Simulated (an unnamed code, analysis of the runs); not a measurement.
# linear Co chain: one bond drawn out, part 4 of 5

Aim: how does the conductance of a linear Co chain fall as one bond is opened?

unnamed code; DFT PBE, plane waves, PAW; relaxation of a chain's period (the session's first sound run).

So far, conductance of the junction (G₀): step 4 (transmission between the leads, stretch of the bond -0.2 Å …) 2.33; step 5 (stretch of the bond 0.3 Å) 2.10.

### 8. The open system, stretch of the bond 1.2 Å, k-mesh 1×1×4

Level of this step: DFT PBE, plane waves, PAW; transmission of a junction in a chain (unnamed code).

The bond is now opened by 1.2 Å, the other bonds kept.

The cell differs from the one that the last finished run ended in (c 29.211 → 30.111 Å).

The input, input.yaml:

```yaml
crystal:
  lattice:
    - [7.5, 0.0, 0.0]
    - [0.0, 7.5, 0.0]
    - [0.0, 0.0, 30.1109491766]
  atoms:
    - { symbol: Co, position: [0.5, 0.5, 0.0], spin: 2.06 }
    - { symbol: Co, position: [0.5, 0.5, 0.073857491], spin: 2.06 }
    - { symbol: Co, position: [0.5, 0.5, 0.147714983], spin: 2.06 }
    - { symbol: Co, position: [0.5, 0.5, 0.221572474], spin: 2.06 }
    - { symbol: Co, position: [0.5, 0.5, 0.295429965], spin: 2.06 }
    - { symbol: Co, position: [0.5, 0.5, 0.369287457], spin: 2.06 }
    - { symbol: Co, position: [0.5, 0.5, 0.482997561], spin: 2.06 }
    - { symbol: Co, position: [0.5, 0.5, 0.556855052], spin: 2.06 }
    - { symbol: Co, position: [0.5, 0.5, 0.630712543], spin: 2.06 }
    - { symbol: Co, position: [0.5, 0.5, 0.704570035], spin: 2.06 }
    - { symbol: Co, position: [0.5, 0.5, 0.778427526], spin: 2.06 }
    - { symbol: Co, position: [0.5, 0.5, 0.852285017], spin: 2.06 }
    - { symbol: Co, position: [0.5, 0.5, 0.926142509], spin: 2.06 }
magnetization:
  spin_polarized: true
kpoints:
  mp_grid: { grid: [1, 1, 4] }
scf:
  occupations: { method: fermi_dirac, width: 0.05 }
hamiltonian:
  xc: pbe
output:
  transmission:
    e_range: [-2, 2]
    de: 0.035
    kmesh: [1, 1]
    reduced_basis: true
    leads: [[12, 0]]
  dos: { projected: true, e_range: [-4, 3] }
  write_potential: true
  write_density: true
  volumetric_format: npy
```

Run with:

```sh
dft run input.yaml --threads 4 --pin off --max-ram 8192MiB --backend cpu --events-out ev --progress --plain --runs-dir out
```

Numbers of over 12 decimals in the logs are rounded to 6 here.

The program printed:

```text
[...]
Crystal: 13 atoms, lattice volume = 1693.741 Å³
Basis set: ecut = 420 eV, 33125 PW (Γ)
Bands: 149, of which v1, the nominal top of the filled ones, is band 111 counted from 1 (110 counted from 0)
Symmetry: 16 space group operations
[...]
k-points: 3 of 4
[...]
Starting moments: Σ|m| = 26.78 μB on 13 of 13 sites
[...]
filled         : 19.4 meV over the level at which it is neutral
    channels       : 1.000000e0 up, 4.000000e0 down
[...]
junction   : crystal 0 to crystal 0, -1.81 to 26.08 Å
    transmission   : 8.579618e-1 up, 9.239351e-1 down
[...]
conductance    : 1.2265e14 S/m² at 300 K (1.2265e14 on every other energy)
[...]
resistance     : 2.0096e-3 Ω µm² beyond half of each lead's own
[key lines of the parts left out:]
SCF converged after 23 iterations
Magnetization: 29.4028 μB (125.2014 up, 95.7986 down)
Free energy (F): -66599.301847 eV
Fermi energy:    -2.442956 eV
```

The job ended after 7.1 min (4 threads of Arm Neoverse V1, shared host; peak memory 5.3 GiB).

The conductance is 0.890 G₀, with 1 spin-up and 4 spin-down channels open in the lead. The conductance is 0.42 times that of the last run that gave one. The lead's Hamiltonian steps by 23.9 meV, which the program lets pass, though it counts in the error estimate.

### 9. Transmission, stretch of the bond 1.8 Å, k-mesh 1×1×4

The bond is now opened by 1.8 Å, the other bonds kept.

The cell differs from the one that the last finished run ended in (c 30.111 → 30.711 Å).

The input, input.yaml:

```yaml
crystal:
  lattice:
    - [7.5, 0.0, 0.0]
    - [0.0, 7.5, 0.0]
    - [0.0, 0.0, 30.7109491766]
  atoms:
    - { symbol: Co, position: [0.5, 0.5, 0.0], spin: 2.06 }
    - { symbol: Co, position: [0.5, 0.5, 0.072414537], spin: 2.06 }
    - { symbol: Co, position: [0.5, 0.5, 0.144829074], spin: 2.06 }
    - { symbol: Co, position: [0.5, 0.5, 0.217243611], spin: 2.06 }
    - { symbol: Co, position: [0.5, 0.5, 0.289658148], spin: 2.06 }
    - { symbol: Co, position: [0.5, 0.5, 0.362072685], spin: 2.06 }
    - { symbol: Co, position: [0.5, 0.5, 0.493098241], spin: 2.06 }
    - { symbol: Co, position: [0.5, 0.5, 0.565512778], spin: 2.06 }
    - { symbol: Co, position: [0.5, 0.5, 0.637927315], spin: 2.06 }
    - { symbol: Co, position: [0.5, 0.5, 0.710341852], spin: 2.06 }
    - { symbol: Co, position: [0.5, 0.5, 0.782756389], spin: 2.06 }
    - { symbol: Co, position: [0.5, 0.5, 0.855170926], spin: 2.06 }
    - { symbol: Co, position: [0.5, 0.5, 0.927585463], spin: 2.06 }
magnetization:
  spin_polarized: true
kpoints:
  mp_grid: { grid: [1, 1, 4] }
scf:
  occupations: { method: fermi_dirac, width: 0.05 }
hamiltonian:
  xc: pbe
output:
  transmission:
    e_range: [-2, 2]
    de: 0.035
    kmesh: [1, 1]
    reduced_basis: true
    leads: [[12, 0]]
  dos: { projected: true, e_range: [-4, 3] }
  write_potential: true
  write_density: true
  volumetric_format: npy
  elf: true
```

The program printed:

```text
[...]
Crystal: 13 atoms, lattice volume = 1727.491 Å³
Basis set: ecut = 420 eV, 33799 PW (Γ)
Bands: 149, of which v1, the nominal top of the filled ones, is band 111 counted from 1 (110 counted from 0)
Symmetry: 16 space group operations
[...]
k-points: 3 of 4
[...]
Starting moments: Σ|m| = 26.78 μB on 13 of 13 sites
[...]
filled         : 23.5 meV over the level at which it is neutral
    channels       : 1.000000e0 up, 4.000000e0 down
[...]
junction   : crystal 0 to crystal 0, -1.81 to 26.68 Å
    transmission   : 5.271678e-1 up, 4.215600e-1 down
[...]
conductance    : 6.5372e13 S/m² at 300 K (6.5380e13 on every other energy)
[...]
resistance     : 9.1522e-3 Ω µm² beyond half of each lead's own
[key lines of the parts left out:]
SCF converged after 24 iterations
Magnetization: 29.2666 μB (125.1333 up, 95.8667 down)
Free energy (F): -66599.064200 eV
Fermi energy:    -2.453350 eV
```

It took 7.4 min on 4 threads; peak memory 5.3 GiB; 28 min of CPU time.

Table of transmission by energy, zero at the Fermi level:

| energy (eV) | spin up | spin down |
| --- | --- | --- |
| -2.000 | 0.214 | 0.0526 |
| -1.895 | 0.218 | 0.0592 |
| -1.790 | 0.214 | 0.0662 |
| -1.685 | 0.246 | 0.0733 |
| -1.615 | 0.284 | 0.0781 |
| -1.510 | 0.344 | 0.0863 |
| -1.405 | 0.377 | 0.0951 |
| -1.300 | 0.378 | 0.105 |
| -1.195 | 0.365 | 0.117 |
| -1.090 | 0.370 | 0.130 |
| -0.985 | 0.361 | 0.174 |
| -0.915 | 0.367 | 0.272 |
| -0.810 | 0.384 | 0.290 |
| -0.705 | 0.407 | 0.306 |
| -0.600 | 0.434 | 0.286 |
| -0.495 | 0.460 | 0.274 |
| -0.390 | 0.483 | 0.287 |
| -0.285 | 0.502 | 0.318 |
| -0.215 | 0.511 | 0.345 |
| -0.110 | 0.521 | 0.388 |
| -0.005 | 0.527 | 0.422 |
| 0.100 | 0.530 | 0.447 |
| 0.205 | 0.532 | 0.477 |
| 0.310 | 0.535 | 0.522 |
| 0.415 | 0.538 | 0.567 |
| 0.485 | 0.542 | 0.584 |
| 0.590 | 0.551 | 0.596 |
| 0.695 | 0.563 | 0.605 |
| 0.800 | 0.578 | 0.613 |
| 0.905 | 0.598 | 0.624 |
| 1.010 | 0.620 | 0.637 |
| 1.115 | 0.646 | 0.658 |
| 1.185 | 0.664 | 0.648 |
| 1.290 | 0.693 | 0.675 |
| 1.395 | 0.723 | 0.706 |
| 1.500 | 0.753 | 0.738 |
| 1.605 | 0.783 | 0.771 |
| 1.710 | 0.812 | 0.805 |
| 1.815 | 0.840 | 0.838 |
| 1.885 | 0.858 | 0.860 |

The conductance is 0.475 G₀, with 1 spin-up and 4 spin-down channels open in the lead. The conductance is 0.53 times that of the last run that gave one. The lead's Hamiltonian steps by 29.5 meV, which the program calls too much for a lead.

### 10. Landauer integrals

This step: Landauer integrals over the computed T(E), interpolated linearly between its energies (analysis of the runs above).

This step gave:

- conductance at 300 K, interpolated from T(E): 0.4745 G₀
- thermopower at 300 K: -2.457 μV/K
- Lorenz number over L0: 0.9960
- spin polarisation of the transmission: 11.00 %

T(E) held rigid; rough near sharp steps of T(E). Conductance at 300 K against shift of the leads' level:

shift of the leads' level (eV), conductance at 300 K (G₀) and a bar from the least value:
```
    -1.65      0.171 
    -1.55      0.202 ##
    -1.45      0.228 ###
    -1.40      0.235 ###
    -1.30      0.241 ###
    -1.20      0.241 ###
    -1.10      0.247 ####
    -1.05      0.254 ####
    -0.95      0.295 ######
    -0.85      0.329 ########
    -0.75      0.349 #########
    -0.65      0.362 #########
    -0.60      0.373 ##########
    -0.50      0.374 ##########
    -0.40      0.384 ##########
    -0.30      0.407 ###########
    -0.20      0.432 #############
    -0.15      0.445 #############
    -0.05      0.466 ##############
     0.05      0.482 ###############
     0.15      0.496 ################
     0.20      0.505 ################
     0.30      0.526 #################
     0.40      0.549 ##################
     0.50      0.568 ###################
     0.60      0.655 #######################
     0.65      0.660 ########################
     0.75      0.594 ####################
     0.85      0.603 #####################
     0.95      0.618 ######################
     1.05      0.637 #######################
     1.10      0.646 #######################
     1.20      0.662 ########################
     1.30      0.687 #########################
     1.40      0.716 ##########################
     1.45      0.731 ###########################
     1.55      0.761 #############################
     1.65      0.791 ##############################
```

T(E) held rigid; rough near sharp steps of T(E). Table of thermopower at 300 K by shift of the leads' level:

shift of the leads' level (eV), thermopower at 300 K (μV/K) and a bar from the least value:
```
    -1.65      -12.5 
    -1.55      -10.9 ##
    -1.45       -6.0 ##########
    -1.40       -3.6 #############
    -1.30       -0.6 ##################
    -1.20       -0.4 ##################
    -1.10       -3.7 #############
    -1.05       -6.1 #########
    -0.95      -12.1 #
    -0.85       -5.0 ###########
    -0.75       -3.5 #############
    -0.65       -3.2 ##############
    -0.60       -4.3 ############
    -0.50        0.7 ####################
    -0.40       -3.6 #############
    -0.30       -4.4 ############
    -0.20       -4.3 ############
    -0.15       -3.9 #############
    -0.05       -2.9 ##############
     0.05       -2.2 ###############
     0.15       -2.3 ###############
     0.20       -2.7 ##############
     0.30       -3.3 ##############
     0.40       -2.7 ##############
     0.50       -4.2 ############
     0.60      -10.1 ###
     0.65        7.8 ##############################
     0.75        1.1 ####################
     0.85       -1.6 ################
     0.95       -2.0 ###############
     1.05       -2.2 ###############
     1.10       -2.1 ###############
     1.20       -2.2 ###############
     1.30       -2.9 ##############
     1.40       -3.0 ##############
     1.45       -3.0 ##############
     1.55       -2.9 ##############
     1.65       -2.8 ##############
```

The two levels move by half the bias each and T(E) is held rigid. The current from the zero-bias T(E) by bias:

| bias (V) | current from the zero-bias T(E) (μA) |
| --- | --- |
| 0.000 | 0 |
| 0.100 | 3.68 |
| 0.200 | 7.34 |
| 0.300 | 11.0 |
| 0.400 | 14.6 |
| 0.500 | 18.3 |
| 0.600 | 21.9 |
| 0.700 | 25.5 |
| 0.800 | 29.1 |
| 0.900 | 32.7 |
| 1.000 | 36.3 |
| 1.100 | 40.0 |
| 1.200 | 43.9 |
| 1.300 | 47.9 |
| 1.400 | 51.8 |
| 1.500 | 55.4 |
| 1.600 | 59.1 |
| 1.700 | 62.7 |
| 1.800 | 66.3 |
| 1.900 | 69.9 |
| 2.000 | 73.4 |

The thermopower is -2.46 μV/K. The Lorenz ratio is 1.00, where the Wiedemann-Franz law gives 1. Moving the level by up to 0.1 eV either way gives -3.4 to -2.1 μV/K.

### 11. The open system, stretch of the bond 2.5 Å, k-mesh 1×1×4

This step: DFT PBE, plane waves, PAW; transmission of a junction in a chain (unnamed code).

The bond is now opened by 2.5 Å, the other bonds kept.

The cell differs from the one that the last finished run ended in (c 30.711 → 31.411 Å).

The input, input.yaml:

```yaml
crystal:
  lattice:
    - [7.5, 0.0, 0.0]
    - [0.0, 7.5, 0.0]
    - [0.0, 0.0, 31.4109491766]
  atoms:
    - { symbol: Co, position: [0.5, 0.5, 0.0], spin: 2.06 }
    - { symbol: Co, position: [0.5, 0.5, 0.070800763], spin: 2.06 }
    - { symbol: Co, position: [0.5, 0.5, 0.141601526], spin: 2.06 }
    - { symbol: Co, position: [0.5, 0.5, 0.212402289], spin: 2.06 }
    - { symbol: Co, position: [0.5, 0.5, 0.283203052], spin: 2.06 }
    - { symbol: Co, position: [0.5, 0.5, 0.354003815], spin: 2.06 }
    - { symbol: Co, position: [0.5, 0.5, 0.504394659], spin: 2.06 }
    - { symbol: Co, position: [0.5, 0.5, 0.575195422], spin: 2.06 }
    - { symbol: Co, position: [0.5, 0.5, 0.645996185], spin: 2.06 }
    - { symbol: Co, position: [0.5, 0.5, 0.716796948], spin: 2.06 }
    - { symbol: Co, position: [0.5, 0.5, 0.787597711], spin: 2.06 }
    - { symbol: Co, position: [0.5, 0.5, 0.858398474], spin: 2.06 }
    - { symbol: Co, position: [0.5, 0.5, 0.929199237], spin: 2.06 }
magnetization:
  spin_polarized: true
kpoints:
  mp_grid: { grid: [1, 1, 4] }
scf:
  occupations: { method: fermi_dirac, width: 0.05 }
hamiltonian:
  xc: pbe
output:
  transmission:
    e_range: [-2, 2]
    de: 0.035
    kmesh: [1, 1]
    reduced_basis: true
    leads: [[12, 0]]
  dos: { projected: true, e_range: [-4, 3] }
  write_potential: true
  write_density: true
  volumetric_format: npy
```

The program printed:

```text
[...]
Crystal: 13 atoms, lattice volume = 1766.866 Å³
Basis set: ecut = 420 eV, 34561 PW (Γ)
Bands: 149, of which v1, the nominal top of the filled ones, is band 111 counted from 1 (110 counted from 0)
Symmetry: 16 space group operations
[...]
k-points: 3 of 4
[...]
Starting moments: Σ|m| = 26.78 μB on 13 of 13 sites
[...]
filled         : 25.9 meV over the level at which it is neutral
    channels       : 1.000000e0 up, 4.000000e0 down
[...]
junction   : crystal 0 to crystal 0, -1.81 to 27.38 Å
    transmission   : 1.948937e-1 up, 1.361567e-1 down
[...]
conductance    : 2.2861e13 S/m² at 300 K (2.2869e13 on every other energy)
[...]
resistance     : 3.7805e-2 Ω µm² beyond half of each lead's own
[key lines of the parts left out:]
SCF converged after 33 iterations
Magnetization: 29.1218 μB (125.0609 up, 95.9391 down)
Free energy (F): -66598.956203 eV
Fermi energy:    -2.464853 eV
```

Elapsed: 7.2 min, on 4 threads; peak memory 5.4 GiB.

The conductance is 0.166 G₀, with 1 spin-up and 4 spin-down channels open in the lead. The conductance is 0.35 times that of the last run that gave one. The lead's Hamiltonian steps by 32.1 meV, which the program calls too much for a lead.

### 12. The open system, stretch of the bond 3.3 Å, k-mesh 1×1×4

The bond is now opened by 3.3 Å, the other bonds kept.

The cell differs from the one that the last finished run ended in (c 31.411 → 32.211 Å).

input.yaml, the sections that differ from step 11:

```yaml
crystal:
  lattice:
    - [7.5, 0.0, 0.0]
    - [0.0, 7.5, 0.0]
    - [0.0, 0.0, 32.2109491766]
  atoms:
    - { symbol: Co, position: [0.5, 0.5, 0.0], spin: 2.06 }
    - { symbol: Co, position: [0.5, 0.5, 0.069042336], spin: 2.06 }
    - { symbol: Co, position: [0.5, 0.5, 0.138084671], spin: 2.06 }
    - { symbol: Co, position: [0.5, 0.5, 0.207127007], spin: 2.06 }
    - { symbol: Co, position: [0.5, 0.5, 0.276169343], spin: 2.06 }
    - { symbol: Co, position: [0.5, 0.5, 0.345211679], spin: 2.06 }
    - { symbol: Co, position: [0.5, 0.5, 0.51670365], spin: 2.06 }
    - { symbol: Co, position: [0.5, 0.5, 0.585745986], spin: 2.06 }
    - { symbol: Co, position: [0.5, 0.5, 0.654788321], spin: 2.06 }
    - { symbol: Co, position: [0.5, 0.5, 0.723830657], spin: 2.06 }
    - { symbol: Co, position: [0.5, 0.5, 0.792872993], spin: 2.06 }
    - { symbol: Co, position: [0.5, 0.5, 0.861915329], spin: 2.06 }
    - { symbol: Co, position: [0.5, 0.5, 0.930957664], spin: 2.06 }
# magnetization, kpoints, scf, hamiltonian, output: as in step 11
```

The program printed:

```text
[...]
Crystal: 13 atoms, lattice volume = 1811.866 Å³
Basis set: ecut = 420 eV, 35523 PW (Γ)
Bands: 149, of which v1, the nominal top of the filled ones, is band 111 counted from 1 (110 counted from 0)
Symmetry: 16 space group operations
[...]
k-points: 3 of 4
[...]
Starting moments: Σ|m| = 26.78 μB on 13 of 13 sites
[...]
filled         : 26.3 meV over the level at which it is neutral
    channels       : 1.000000e0 up, 4.000000e0 down
[...]
junction   : crystal 0 to crystal 0, -1.81 to 28.18 Å
    transmission   : 4.704440e-2 up, 3.105454e-2 down
[...]
conductance    : 5.4052e12 S/m² at 300 K (5.4081e12 on every other energy)
[...]
resistance     : 1.7912e-1 Ω µm² beyond half of each lead's own
[key lines of the parts left out:]
SCF converged after 37 iterations
Magnetization: 29.0695 μB (125.0348 up, 95.9652 down)
Free energy (F): -66598.922713 eV
Fermi energy:    -2.489036 eV
```

Elapsed: 8.1 min, on 4 threads; peak memory 5.5 GiB.

The conductance is 0.0392 G₀, with 1 spin-up and 4 spin-down channels open in the lead. The conductance is 0.24 times that of the last run that gave one. The lead's Hamiltonian steps by 33.0 meV, which the program calls too much for a lead.

### 13. Transmission between the leads, stretch of the bond 4.2 Å, k-mesh 1×1×4

The bond is now opened by 4.2 Å, the other bonds kept.

The cell differs from the one that the last finished run ended in (c 32.211 → 33.111 Å).

input.yaml, the sections that differ from step 12:

```yaml
crystal:
  lattice:
    - [7.5, 0.0, 0.0]
    - [0.0, 7.5, 0.0]
    - [0.0, 0.0, 33.1109491766]
  atoms:
    - { symbol: Co, position: [0.5, 0.5, 0.0], spin: 2.06 }
    - { symbol: Co, position: [0.5, 0.5, 0.067165672], spin: 2.06 }
    - { symbol: Co, position: [0.5, 0.5, 0.134331345], spin: 2.06 }
    - { symbol: Co, position: [0.5, 0.5, 0.201497017], spin: 2.06 }
    - { symbol: Co, position: [0.5, 0.5, 0.26866269], spin: 2.06 }
    - { symbol: Co, position: [0.5, 0.5, 0.335828362], spin: 2.06 }
    - { symbol: Co, position: [0.5, 0.5, 0.529840293], spin: 2.06 }
    - { symbol: Co, position: [0.5, 0.5, 0.597005965], spin: 2.06 }
    - { symbol: Co, position: [0.5, 0.5, 0.664171638], spin: 2.06 }
    - { symbol: Co, position: [0.5, 0.5, 0.73133731], spin: 2.06 }
    - { symbol: Co, position: [0.5, 0.5, 0.798502983], spin: 2.06 }
    - { symbol: Co, position: [0.5, 0.5, 0.865668655], spin: 2.06 }
    - { symbol: Co, position: [0.5, 0.5, 0.932834328], spin: 2.06 }
# magnetization, kpoints, scf, hamiltonian, output: as in step 12
```

The program printed:

```text
[...]
Crystal: 13 atoms, lattice volume = 1862.491 Å³
Basis set: ecut = 420 eV, 36431 PW (Γ)
Bands: 149, of which v1, the nominal top of the filled ones, is band 111 counted from 1 (110 counted from 0)
Symmetry: 16 space group operations
[...]
k-points: 3 of 4
[...]
Starting moments: Σ|m| = 26.78 μB on 13 of 13 sites
[...]
filled         : 26.3 meV over the level at which it is neutral
    channels       : 1.000000e0 up, 4.000000e0 down
[...]
junction   : crystal 0 to crystal 0, -1.81 to 29.08 Å
    transmission   : 8.548169e-3 up, 5.517459e-3 down
[...]
conductance    : 9.7565e11 S/m² at 300 K (9.7639e11 on every other energy)
[...]
resistance     : 1.0191e0 Ω µm² beyond half of each lead's own
[key lines of the parts left out:]
SCF converged after 37 iterations
Magnetization: 29.0569 μB (125.0285 up, 95.9715 down)
Free energy (F): -66598.914443 eV
Fermi energy:    -2.522930 eV
```

Run time: 7.9 min. Hardware: 4 threads; peak memory 5.7 GiB.

The conductance is 0.00708 G₀, with 1 spin-up and 4 spin-down channels open in the lead. The conductance is 0.18 times that of the last run that gave one. The lead's Hamiltonian steps by 33.3 meV, which the program calls too much for a lead. The largest term of the program's error estimate is 6 %.

### 14. Side by side

Times are for 4 threads of Arm Neoverse V1, shared host. The runs compared:

| no. | stretch of the bond (Å) | conductance at 300 K (G₀) | time | memory (GiB) |
| --- | --- | --- | --- | --- |
| 1 | -0.2 | 2.334 | 23 min | 6.2 |
| 2 | 0.3 | 2.101 | 24 min | 6.0 |
| 3 | 1.2 | 0.8904 | 7.1 min | 5.3 |
| 4 | 1.8 | 0.4746 | 7.4 min | 5.3 |
| 5 | 2.5 | 0.1660 | 7.2 min | 5.4 |
| 6 | 3.3 | 0.03924 | 8.1 min | 5.5 |
| 7 | 4.2 | 0.007083 | 7.9 min | 5.7 |

The runs together, line spin up. Transmission, spin up against energy, zero at the Fermi level:

| energy (eV) | -0.2 | 0.3 | 1.2 | 2.5 | 3.3 | 4.2 |
| --- | --- | --- | --- | --- | --- | --- |
| -2.000 | 3.73 | 3.51 | 0.827 | 0.0413 | 0.00599 | 6.6e-4 |
| -1.930 | 3.79 | 3.60 | 0.870 | 0.0423 | 0.00617 | 6.9e-4 |
| -1.790 | 3.83 | 3.54 | 0.736 | 0.0454 | 0.00704 | 8.3e-4 |
| -1.720 | 3.82 | 4.30 | 0.715 | 0.0516 | 0.00825 | 1.0e-3 |
| -1.615 | 3.78 | 3.12 | 0.763 | 0.0677 | 0.0112 | 0.00139 |
| -1.405 | 3.64 | 2.84 | 0.848 | 0.0982 | 0.0171 | 0.00222 |
| -1.195 | 3.39 | 2.23 | 0.767 | 0.101 | 0.0185 | 0.00252 |
| -0.985 | 1.78 | 0.993 | 0.713 | 0.107 | 0.0206 | 0.00295 |
| -0.810 | 0.999 | 0.993 | 0.728 | 0.120 | 0.0241 | 0.00359 |
| -0.600 | 1.000 | 0.996 | 0.778 | 0.142 | 0.0300 | 0.00470 |
| -0.390 | 1.000 | 0.999 | 0.826 | 0.166 | 0.0366 | 0.00603 |
| -0.215 | 1.000 | 1.000 | 0.849 | 0.182 | 0.0417 | 0.00717 |
| -0.005 | 0.999 | 1.000 | 0.858 | 0.195 | 0.0470 | 0.00855 |
| 0.205 | 0.999 | 1.000 | 0.854 | 0.206 | 0.0524 | 0.0101 |
| 0.415 | 0.999 | 1.000 | 0.847 | 0.218 | 0.0591 | 0.0121 |
| 0.590 | 0.999 | 1.000 | 0.846 | 0.234 | 0.0669 | 0.0145 |
| 0.800 | 0.999 | 0.999 | 0.855 | 0.262 | 0.0803 | 0.0187 |
| 1.010 | 0.999 | 1.000 | 0.875 | 0.302 | 0.1000 | 0.0251 |
| 1.185 | 0.999 | 1.000 | 0.896 | 0.345 | 0.123 | 0.0330 |
| 1.395 | 0.999 | 1.000 | 0.925 | 0.408 | 0.160 | 0.0471 |
| 1.605 | 0.998 | 1.000 | 0.951 | 0.482 | 0.209 | 0.0685 |
| 1.815 | 0.997 | 0.999 | 0.972 | 0.564 | 0.274 | 0.101 |

(Part 4 of 5 ends here.)

[Logs are printed without paths, hosts, clocks, repeated set-up lines and the standing remarks that a program may print on its own settings, such as how far it seeks lower states.]

[Hosts, paths, dates, database ids (printed as entryN), source tags and the programs' standing remarks are cut or masked in the printed files.]
